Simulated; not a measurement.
Computed results, one entry a study.

1T-NiSTe monolayer in a perpendicular field. The cell holds 3 atoms: 1 Te, 1 Ni and 1 S. Its edges and angles: a = 3.455 Å, b = 3.455 Å, c = 20.689 Å, α = 90.0°, β = 90.0°, γ = 120.0°. Vacuum lies along c. The calculation used plane-wave DFT, PBE-D3(BJ), built-in PAW (and 1 further level or step), with cutoff 420 eV, 18×18×1 k-mesh, smearing width 0.02585 eV, 1 layers, stack 1T-NiSTe monolayer in one of its runs. The gap without field is none and the work function, upper face is 5.84 eV. The step between the vacuum levels is 1.52 eV and the equivalent conductor thickness, atoms held is 5.22 Å. It took 4 runs, 68 s in all on 2 threads of AMD EPYC 9R14 (Zen 4), shared host (the runs of this entry). The induced dipole equals that of a perfect conductor 5.22 Å thick, while the outer atoms lie 2.69 Å apart. The two faces differ: the vacuum level above lies 1.52 eV higher than the one below. This run has no spin polarisation, although Ni can carry a moment. The program's warnings: xc potential rough in thin density. There is no gap over 0.03 eV, with or without the field. The main runs have no spin polarisation; a magnetic state could lie lower and would change these results. Spin-orbit coupling is left out, which matters for the bands of elements this heavy.

2H-CrOSe monolayer in a perpendicular field. The cell holds 3 atoms: 1 Se, 1 Cr and 1 O. Its edges and angles: a = 2.911 Å, b = 2.911 Å, c = 20.712 Å, α = 90.0°, β = 90.0°, γ = 120.0°. Vacuum lies along c. The calculation used plane-wave DFT, PBE-D3(BJ), built-in PAW (and 1 further level or step), with cutoff 420 eV, 18×18×1 k-mesh, smearing width 0.02585 eV, 1 layers, stack 2H-CrOSe monolayer in one of its runs. The gap without field is none and the work function, upper face is 6.48 eV. The step between the vacuum levels is 2.62 eV and the equivalent conductor thickness, atoms held is 4.51 Å. It took 4 runs, 42 s in all on 2 threads of AMD EPYC 9R14 (Zen 4), shared host (the runs of this entry). The induced dipole equals that of a perfect conductor 4.51 Å thick, while the outer atoms lie 2.71 Å apart. The two faces differ: the vacuum level above lies 2.62 eV higher than the one below. This run has no spin polarisation, although Cr can carry a moment. The program's warnings: xc potential rough in thin density. There is no gap over 0.03 eV, with or without the field. The main runs have no spin polarisation; a magnetic state could lie lower and would change these results. Spin-orbit coupling is left out.

[Hosts, paths, dates, database ids (printed as entryN), source tags and the programs' standing remarks are cut or masked in the printed files.]

[Maps of the electrostatic potential energy from the program leave out the sawtooth potential of an applied field or a dipole correction, so their vacuum need not be flat; planar profiles and work functions include it.]
